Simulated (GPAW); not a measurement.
**2H-MoOSe monolayer in an electric field**

How does 2H-MoOSe monolayer screen a perpendicular field?

Method: GPAW, PAW setups; layer in a repeated cell with vacuum, relaxation of atoms and in-plane cell, in the first sound run; inputs show where later runs differ, in GPAW 26.7.0.

**1. The structure**

The cell holds 3 atoms: 1 Se, 1 Mo and 1 O. Its edges and angles: a = 3.074 Å, b = 3.074 Å, c = 20.966 Å, α = 90.0°, β = 90.0°, γ = 120.0°. Vacuum lies along c.

**2. Relaxation**

The atoms are relaxed first, since the surface dipole, and with it the work function, follows the positions of the outer layers.

File run.py:

```python
import json
import numpy as np
from ase import Atoms
from ase.filters import FrechetCellFilter
from ase.optimize import BFGS
from gpaw import GPAW, PW

slab = Atoms(
    ['Se', 'Mo', 'O'],
    positions=[
        [-0.00000, 1.77469, 9.00000],
        [0.00000, 0.00000, 10.90833],
        [-0.00000, 1.77469, 11.96608]],
    cell=[[3.07385, 0.0, 0.0], [-1.53693, 2.66203, 0.0], [0.0, 0.0, 20.9661]],
    pbc=[True, True, True])

slab.calc = GPAW(mode=PW(600), xc='PBE', kpts={'size': (12, 12, 1), 'gamma': True},
                 occupations={'name': 'fermi-dirac', 'width': 0.05}, nbands='160%',
                 convergence={'density': 1e-05}, maxiter=200,
                 symmetry={'tolerance': 1e-3}, txt='slab.txt')
result = {}
# The in-plane cell is free; stress needs a cell that repeats along all three vectors
path = []
opt = BFGS(FrechetCellFilter(slab, mask=[1, 1, 0, 0, 0, 1]), maxstep=0.2)
opt.attach(lambda: path.append((slab.get_potential_energy(), slab.positions.tolist(), slab.get_forces().tolist())))
result['relaxed'] = bool(opt.run(fmax=0.02, steps=45))
result['path'] = path
result['cell'] = slab.cell.tolist()
print('in-plane lattice', slab.cell.cellpar().round(4)[[0, 1, 5]])
energy = slab.get_potential_energy()
fermi = slab.calc.get_fermi_level()
v = slab.calc.get_electrostatic_potential().mean((0, 1)) - fermi
n = slab.calc.get_pseudo_density().mean((0, 1))
L = slab.cell[2, 2]
z = np.arange(len(v)) * L / len(v)
low, high = slab.positions[:, 2].min(), slab.positions[:, 2].max()
below, above = np.interp([low - 6.8, high + 6.8], z, v)
slopes = [np.interp(x, z, np.gradient(v, z)) for x in (low - 6.8, high + 6.8)]
eps = np.array([[slab.calc.get_eigenvalues(k, s) for k in range(len(slab.calc.get_ibz_k_points()))]
                for s in range(slab.calc.get_number_of_spins())]) - fermi
top, bottom = eps[eps < 0].max(), eps[eps > 0].min()
dipole = slab.get_dipole_moment()[2]
print(f'energy {energy:.4f} eV, Fermi level {fermi:.4f} eV, dipole {dipole:.5f} e A')
print(f'potential 6.8 A off the faces, from the Fermi level: lower {below:.4f} eV, upper {above:.4f} eV')
print(f'slope of the potential there: lower {slopes[0]:.5f}, upper {slopes[1]:.5f} eV/A')
print(f'nearest levels on the mesh: {top:.4f} and {bottom:.4f} eV')
print('magnetic moment', round(slab.get_magnetic_moment(), 3))
result.update(energy=energy, fermi=fermi, dipole=dipole, below=below, above=above, slopes=slopes, edges=[top, bottom],
              z=z.tolist(), v=v.tolist(), n=n.tolist(), positions=slab.positions.tolist(),
              forces=slab.get_forces(apply_constraint=False).tolist(), moments=slab.get_magnetic_moments().tolist())
json.dump(result, open('result.json', 'w'))
```

On the command line:

```bash
> OMP_NUM_THREADS=1 OPENBLAS_NUM_THREADS=1 python run.py
```

The program printed:

```text
Step          Energy          fmax
BFGS:    0      -23.108323        2.282583
BFGS:    1      -23.206152        1.179174
BFGS:    2      -23.245038        0.499525
BFGS:    3      -23.249171        0.228414
BFGS:    4      -23.249838        0.080605
BFGS:    5      -23.249379        0.014815
in-plane lattice [  3.0489   3.0489 120.0001]
energy -23.2494 eV, Fermi level -1.0381 eV, dipole -0.13490 e A
potential 6.8 A off the faces, from the Fermi level: lower 4.5430 eV, upper 5.1894 eV
slope of the potential there: lower -0.14479, upper -0.14445 eV/A
nearest levels on the mesh: -0.4225 and 0.4506 eV
magnetic moment 0.0
```

It took 4.8 min on 1 thread of Arm Neoverse V1, shared host; peak memory 0.32 GiB.

This run has no spin polarisation, although Mo can carry a moment.

This step gave:

```
dipole along the normal                    : -0.1349 e·Å
levels nearest the Fermi level on the mesh : -0.4225, 0.4506 eV from the Fermi level
```

Table of electrostatic potential energy of an electron (without an applied field's), less the Fermi level, planar mean by z:

```csv
z (Å),"electrostatic potential energy of an electron (without an applied field's), less the Fermi level, planar mean (eV)"
0.0,4.87
0.5,4.80
1.0,4.73
1.5,4.65
2.0,4.58
2.5,4.51
3.0,4.44
3.5,4.36
4.0,4.29
4.5,4.22
5.0,4.15
5.5,4.07
6.0,4.00
6.5,3.90
7.0,3.74
7.5,3.24
8.0,1.17
8.5,-7.32
9.0,-25.4
9.5,-12.9
10.0,-6.45
10.5,-18.5
11.0,-23.9
11.5,-10.6
12.0,-10.8
12.5,2.33
13.0,5.45
13.5,5.85
14.0,5.86
14.5,5.80
15.0,5.73
15.5,5.66
16.0,5.59
16.5,5.52
17.0,5.44
17.5,5.37
18.0,5.30
18.5,5.23
19.0,5.16
19.5,5.08
20.0,5.01
20.5,4.94
```

The pseudo valence density, planar mean oscillates, so the rows of the table below give means over windows of 1 Å about each position, cut where the curve ends. Its maxima inside the range that stand out by 2 % of the span (Å: e/Å³): 8.7: 0.436, 9.6: 0.515, 10.8: 1.75, 11.9: 0.941. Its minima: 9.1: 0.241, 10.0: 0.448, 11.5: 0.759.

Table of pseudo valence density, planar mean by z; means over each step:

```csv
z (Å),"pseudo valence density, planar mean (e/Å³)"
5,2.1e-5
6,4.3e-4
7,0.00908
8,0.160
9,0.378
10,0.566
11,1.28
12,0.746
13,0.0844
14,0.00189
15,5.7e-5
```

The relaxation lowered the energy of the cell by 0.141 eV (energies extrapolated to zero smearing; the optimiser's log prints free energies). The largest force left on a free atom is 0.015 eV/Å.

**3. The slab's potential**

With the geometry fixed, the planar mean of the potential gives the vacuum level on each side.

This step: GPAW, PAW setups; slab in vacuum (GPAW 26.7.0).

The cell differs from the one that the last finished run ended in (c 20.966 → 20.896 Å).

Edit run.py of step 2 so:

```diff
@@ -3,4 +3,2 @@
 from ase import Atoms
-from ase.filters import FrechetCellFilter
-from ase.optimize import BFGS
 from gpaw import GPAW, PW
@@ -10,21 +8,14 @@
     positions=[
-        [-0.00000, 1.77469, 9.00000],
-        [0.00000, 0.00000, 10.90833],
-        [-0.00000, 1.77469, 11.96608]],
-    cell=[[3.07385, 0.0, 0.0], [-1.53693, 2.66203, 0.0], [0.0, 0.0, 20.9661]],
-    pbc=[True, True, True])
+        [-0.00000, 1.76031, 9.00000],
+        [0.00000, -0.00000, 10.77912],
+        [-0.00000, 1.76031, 11.89643]],
+    cell=[[3.04894, -0.0, 0.0], [-1.52448, 2.64046, 0.0], [0.0, 0.0, 20.8964]],
+    pbc=[True, True, False])
 
-slab.calc = GPAW(mode=PW(600), xc='PBE', kpts={'size': (12, 12, 1), 'gamma': True},
+slab.calc = GPAW(mode=PW(500), xc='PBE', kpts={'size': (12, 12, 1), 'gamma': True},
                  occupations={'name': 'fermi-dirac', 'width': 0.05}, nbands='160%',
                  convergence={'density': 1e-05}, maxiter=200,
+                 poissonsolver={'dipolelayer': 'xy'},
                  symmetry={'tolerance': 1e-3}, txt='slab.txt')
 result = {}
-# The in-plane cell is free; stress needs a cell that repeats along all three vectors
-path = []
-opt = BFGS(FrechetCellFilter(slab, mask=[1, 1, 0, 0, 0, 1]), maxstep=0.2)
-opt.attach(lambda: path.append((slab.get_potential_energy(), slab.positions.tolist(), slab.get_forces().tolist())))
-result['relaxed'] = bool(opt.run(fmax=0.02, steps=45))
-result['path'] = path
-result['cell'] = slab.cell.tolist()
-print('in-plane lattice', slab.cell.cellpar().round(4)[[0, 1, 5]])
 energy = slab.get_potential_energy()
```

The program printed:

```text
energy -22.8981 eV, Fermi level -1.0532 eV, dipole -0.10528 e A
potential 6.8 A off the faces, from the Fermi level: lower 3.7223 eV, upper 6.0892 eV
slope of the potential there: lower -0.00019, upper 0.00035 eV/A
nearest levels on the mesh: -0.4149 and 0.4442 eV
magnetic moment 0.0
```

The job ended after 30 s (1 thread; peak memory 0.21 GiB).

This step gave:

- dipole along the normal: -0.1053 e·Å
- levels nearest the Fermi level on the mesh: -0.4149, 0.4442 eV from the Fermi level
- upper work function: 6.089 eV
- lower work function: 3.722 eV
- upper ionisation energy: 6.504 eV

The electrostatic potential energy of an electron (without an applied field's), less the Fermi level, planar mean by z:

z (Å), electrostatic potential energy of an electron (without an applied field's), less the Fermi level, planar mean (eV) and a bar from the least value:
```
        0        4.9 #############################
        1        3.7 ############################
        2        3.7 ############################
        3        3.7 ############################
        4        3.7 ############################
        5        3.7 ############################
        6        3.7 ############################
        7        3.6 ############################
        8        0.6 #########################
        9      -26.0 
       10       -7.2 ##################
       11      -22.3 ###
       12       -9.3 ################
       13        5.6 ##############################
       14        6.1 ##############################
       15        6.1 ##############################
       16        6.1 ##############################
       17        6.1 ##############################
       18        6.1 ##############################
       19        6.1 ##############################
       20        6.1 ##############################
```

The pseudo valence density, planar mean oscillates, so the rows of the table below give means over windows of 1 Å about each position, cut where the curve ends. Its maxima inside the range that stand out by 2 % of the span (Å: e/Å³): 8.5: 0.428, 9.5: 0.525, 10.8: 1.73, 11.8: 0.936. Its minima: 8.9: 0.268, 9.9: 0.448, 11.4: 0.754.

The pseudo valence density, planar mean by z; means over each step:

```csv
z (Å),"pseudo valence density, planar mean (e/Å³)"
5,2.9e-5
6,5.6e-4
7,0.0117
8,0.183
9,0.386
10,0.615
11,1.25
12,0.710
13,0.0665
14,0.00148
15,4.4e-5
```

The layer is gapped, so the Fermi level lies somewhere inside the gap, set by smearing and numerics, and these work functions are no property of the material; the band edges below the vacuum level are. The potential is flat to 3.5e-4 eV/Å where it is read, so the vacuum is wide enough.

**4. In a field**

A uniform field along the normal polarises the slab; the atoms stay fixed, so this is the electronic response alone.

Edit run.py of step 3 so:

```diff
@@ -4,2 +4,3 @@
 from gpaw import GPAW, PW
+from gpaw.external import ConstantElectricField
 
@@ -18,2 +19,3 @@
                  poissonsolver={'dipolelayer': 'xy'},
+                 external=ConstantElectricField(-0.2, [0, 0, 1]),
                  symmetry={'tolerance': 1e-3}, txt='slab.txt')
```

The program printed:

```text
energy -22.9232 eV, Fermi level -1.0105 eV, dipole -0.14586 e A
potential 6.8 A off the faces, from the Fermi level: lower 3.2092 eV, upper 6.4873 eV
slope of the potential there: lower -0.00020, upper 0.00036 eV/A
nearest levels on the mesh: -0.4232 and 0.4512 eV
magnetic moment 0.0
```

It took 1.7 min on 1 thread; peak memory 0.39 GiB.

Numbers from this step:

* dipole along the normal: -0.1459 e·Å
* levels nearest the Fermi level on the mesh: -0.4232, 0.4512 eV from the Fermi level
* potential below the slab, the applied field's own ramp left out: 3.209 eV from the Fermi level
* potential above the slab, the applied field's own ramp left out: 6.487 eV from the Fermi level

Electrostatic potential energy of an electron (without an applied field's), less the Fermi level, planar mean against z:

```csv
z (Å),"electrostatic potential energy of an electron (without an applied field's), less the Fermi level, planar mean (eV)"
0.0,4.85
0.5,3.21
1.0,3.21
1.5,3.21
2.0,3.21
2.5,3.21
3.0,3.21
3.5,3.21
4.0,3.21
4.5,3.21
5.0,3.21
5.5,3.21
6.0,3.20
6.5,3.18
7.0,3.07
7.5,2.54
8.0,0.117
8.5,-9.83
9.0,-26.3
9.5,-11.0
10.0,-7.23
10.5,-20.7
11.0,-22.1
11.5,-9.74
12.0,-9.06
12.5,3.53
13.0,6.03
13.5,6.41
14.0,6.47
14.5,6.48
15.0,6.48
15.5,6.49
16.0,6.49
16.5,6.49
17.0,6.49
17.5,6.49
18.0,6.49
18.5,6.49
19.0,6.49
19.5,6.49
20.0,6.49
20.5,6.38
```

Force by atom:

```csv
atom,x (eV/Å),y (eV/Å),z (eV/Å),size
Se1,0.0000,0.0000,0.0117,0.0117
Mo2,-0.0002,0.0002,-0.0469,0.0469
O3,-0.0008,0.0004,0.0610,0.0610
```

The dipole is now -0.146 e Å, against -0.11 in the run without a field.

**5. Field on**

Edit run.py of step 4 so:

```diff
@@ -19,3 +19,3 @@
                  poissonsolver={'dipolelayer': 'xy'},
-                 external=ConstantElectricField(-0.2, [0, 0, 1]),
+                 external=ConstantElectricField(-0.1, [0, 0, 1]),
                  symmetry={'tolerance': 1e-3}, txt='slab.txt')
```

The program printed:

```text
energy -22.9097 eV, Fermi level -1.0315 eV, dipole -0.12560 e A
potential 6.8 A off the faces, from the Fermi level: lower 3.4651 eV, upper 6.2880 eV
slope of the potential there: lower -0.00020, upper 0.00036 eV/A
nearest levels on the mesh: -0.4190 and 0.4477 eV
magnetic moment 0.0
```

Elapsed: 1.7 min, on 1 thread; peak memory 0.39 GiB.

This step gave:

| Item | Value |
| --- | --- |
| dipole along the normal | -0.1256 e·Å |
| levels nearest the Fermi level on the mesh | -0.4190, 0.4477 eV from the Fermi level |
| potential below the slab, the applied field's own ramp left out | 3.465 eV from the Fermi level |
| potential above the slab, the applied field's own ramp left out | 6.288 eV from the Fermi level |

Electrostatic potential energy of an electron (without an applied field's), less the Fermi level, planar mean against z:

```csv
z (Å),"electrostatic potential energy of an electron (without an applied field's), less the Fermi level, planar mean (eV)"
0,4.88
1,3.47
2,3.47
3,3.46
4,3.46
5,3.46
6,3.46
7,3.32
8,0.335
9,-26.1
10,-7.19
11,-22.2
12,-9.21
13,5.84
14,6.27
15,6.29
16,6.29
17,6.29
18,6.29
19,6.29
20,6.29
```

The dipole is now -0.126 e Å, against -0.11 in the run without a field.

**6. In a field**

Edit run.py of step 5 so:

```diff
@@ -19,3 +19,3 @@
                  poissonsolver={'dipolelayer': 'xy'},
-                 external=ConstantElectricField(-0.1, [0, 0, 1]),
+                 external=ConstantElectricField(-0.05, [0, 0, 1]),
                  symmetry={'tolerance': 1e-3}, txt='slab.txt')
```

The program printed:

```text
energy -22.9036 eV, Fermi level -1.0423 eV, dipole -0.11546 e A
potential 6.8 A off the faces, from the Fermi level: lower 3.5936 eV, upper 6.1886 eV
slope of the potential there: lower -0.00020, upper 0.00036 eV/A
nearest levels on the mesh: -0.4169 and 0.4460 eV
magnetic moment 0.0
```

Run time: 1.7 min. Hardware: 1 thread; peak memory 0.39 GiB.

Electrostatic potential energy of an electron (without an applied field's), less the Fermi level, planar mean against z:

```csv
z (Å),"electrostatic potential energy of an electron (without an applied field's), less the Fermi level, planar mean (eV)"
0.0,4.89
0.5,3.59
1.0,3.59
1.5,3.59
2.0,3.59
2.5,3.59
3.0,3.59
3.5,3.59
4.0,3.59
4.5,3.59
5.0,3.59
5.5,3.59
6.0,3.58
6.5,3.56
7.0,3.44
7.5,2.90
8.0,0.445
8.5,-9.56
9.0,-26.0
9.5,-10.9
10.0,-7.17
10.5,-20.7
11.0,-22.2
11.5,-9.89
12.0,-9.28
12.5,3.27
13.0,5.74
13.5,6.11
14.0,6.17
14.5,6.18
15.0,6.19
15.5,6.19
16.0,6.19
16.5,6.19
17.0,6.19
17.5,6.19
18.0,6.19
18.5,6.19
19.0,6.19
19.5,6.19
20.0,6.19
20.5,6.11
```

**7. Field on**

Edit run.py of step 6 so:

```diff
@@ -19,3 +19,3 @@
                  poissonsolver={'dipolelayer': 'xy'},
-                 external=ConstantElectricField(-0.05, [0, 0, 1]),
+                 external=ConstantElectricField(0.05, [0, 0, 1]),
                  symmetry={'tolerance': 1e-3}, txt='slab.txt')
```

The program printed:

```text
energy -22.8931 eV, Fermi level -1.0645 eV, dipole -0.09517 e A
potential 6.8 A off the faces, from the Fermi level: lower 3.8516 eV, upper 5.9903 eV
slope of the potential there: lower -0.00020, upper 0.00036 eV/A
nearest levels on the mesh: -0.4128 and 0.4425 eV
magnetic moment 0.0
```

It took 1.7 min on 1 thread; peak memory 0.39 GiB.

**8. In a field**

Edit run.py of step 7 so:

```diff
@@ -19,3 +19,3 @@
                  poissonsolver={'dipolelayer': 'xy'},
-                 external=ConstantElectricField(0.05, [0, 0, 1]),
+                 external=ConstantElectricField(0.1, [0, 0, 1]),
                  symmetry={'tolerance': 1e-3}, txt='slab.txt')
```

The program printed:

```text
energy -22.8886 eV, Fermi level -1.0758 eV, dipole -0.08500 e A
potential 6.8 A off the faces, from the Fermi level: lower 3.9810 eV, upper 5.8913 eV
slope of the potential there: lower -0.00020, upper 0.00036 eV/A
nearest levels on the mesh: -0.4107 and 0.4408 eV
magnetic moment 0.0
```

Run time: 1.7 min. Hardware: 1 thread; peak memory 0.39 GiB.

The dipole is now -0.0850 e Å, against -0.11 in the run without a field.

**9. In a field**

Edit run.py of step 8 so:

```diff
@@ -19,3 +19,3 @@
                  poissonsolver={'dipolelayer': 'xy'},
-                 external=ConstantElectricField(0.1, [0, 0, 1]),
+                 external=ConstantElectricField(0.2, [0, 0, 1]),
                  symmetry={'tolerance': 1e-3}, txt='slab.txt')
```

The program printed:

```text
energy -22.8811 eV, Fermi level -1.0991 eV, dipole -0.06465 e A
potential 6.8 A off the faces, from the Fermi level: lower 4.2412 eV, upper 5.6940 eV
slope of the potential there: lower -0.00020, upper 0.00036 eV/A
nearest levels on the mesh: -0.4067 and 0.4375 eV
magnetic moment 0.0
```

Wall time 1.7 min (1 thread); peak memory 0.39 GiB.

[end of part 1 of 2]

[Logs are printed without paths, hosts, clocks, repeated set-up lines and the standing remarks that a program may print on its own settings, such as how far it seeks lower states.]

[Hosts, paths, dates, database ids (printed as entryN), source tags and the programs' standing remarks are cut or masked in the printed files.]
